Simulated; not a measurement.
The system is Sr(111).

The cell holds 7 atoms: 7 Sr. Its edges and angles: a = 4.299 Å, b = 4.299 Å, c = 39.062 Å, α = 90.0°, β = 90.0°, γ = 60.0°. Vacuum lies along c.

```xyz
7
Lattice="4.2992 0.0000 0.0000 2.1496 3.7232 0.0000 0.0000 0.0000 39.0617" Properties=species:S:1:pos:R:3
Sr    0.0000    0.0000    9.0000
Sr    2.1496    1.2411   12.5103
Sr    4.2992    2.4821   16.0206
Sr    0.0000    0.0000   19.5309
Sr    2.1496    1.2411   23.0412
Sr    4.2992    2.4821   26.5514
Sr    0.0000    0.0000   30.0617
```

Method: plane-wave DFT, PBE, built-in PAW. Run with metal Sr, face 111, setting PBE, built-in PAW (420 eV).

Running mean over 3.51 Å of the planar mean; the ramp of the sawtooth is left out.

Question: Predict the electron's electrostatic potential energy less the Fermi level against z.

In the vacuum the potential turns flat, and its height over the Fermi level, 2.70 eV, is the work function of the face beside that plateau.

Table of electron's electrostatic potential energy less the Fermi level by z:

| z (Å) | electron's electrostatic potential energy less the Fermi level (eV) |
| --- | --- |
| 4 | 2.69 |
| 6 | 2.24 |
| 8 | -3.62 |
| 10 | -4.00 |
| 12 | -3.92 |
| 14 | -3.93 |
| 16 | -3.94 |
| 18 | -3.93 |
| 20 | -3.93 |
| 22 | -3.93 |
| 24 | -3.94 |
| 26 | -3.93 |
| 28 | -3.93 |
| 30 | -4.15 |
| 32 | -0.130 |
| 34 | 2.62 |

Measured cost of this study's runs, whether or not they are used above (Sr, 7 atoms, k-mesh 11×11×1), all on 4 threads of Arm Neoverse N1, shared host:

| run | level | cutoff | wall time |
| --- | --- | --- | --- |
| SCF | PBE | 420 eV | 46 s |
| SCF | LDA | 420 eV | 55 s |
| SCF | PBEsol | 420 eV | 56 s |
| SCF | RPBE | 420 eV | 55 s |
| SCF | r2SCAN | 500 eV | 1.9 min |
| SCF | PBE | 690 eV | 94 s |
| SCF | PBE | 925.2 eV | 2.8 min |
| SCF | LDA | 925.2 eV | 2.7 min |
| relaxation of atoms | PBE | 420 eV | 1.8 min |
| SCF | PBE, spin-orbit | 420 eV | 6.4 min |

[Logs are printed without paths, hosts, clocks, repeated set-up lines and the standing remarks that a program may print on its own settings, such as how far it seeks lower states.]

[Hosts, paths, dates, database ids (printed as entryN), source tags and the programs' standing remarks are cut or masked in the printed files.]

[Maps of the electrostatic potential energy from the program leave out the sawtooth potential of an applied field or a dipole correction, so their vacuum need not be flat; planar profiles and work functions include it.]
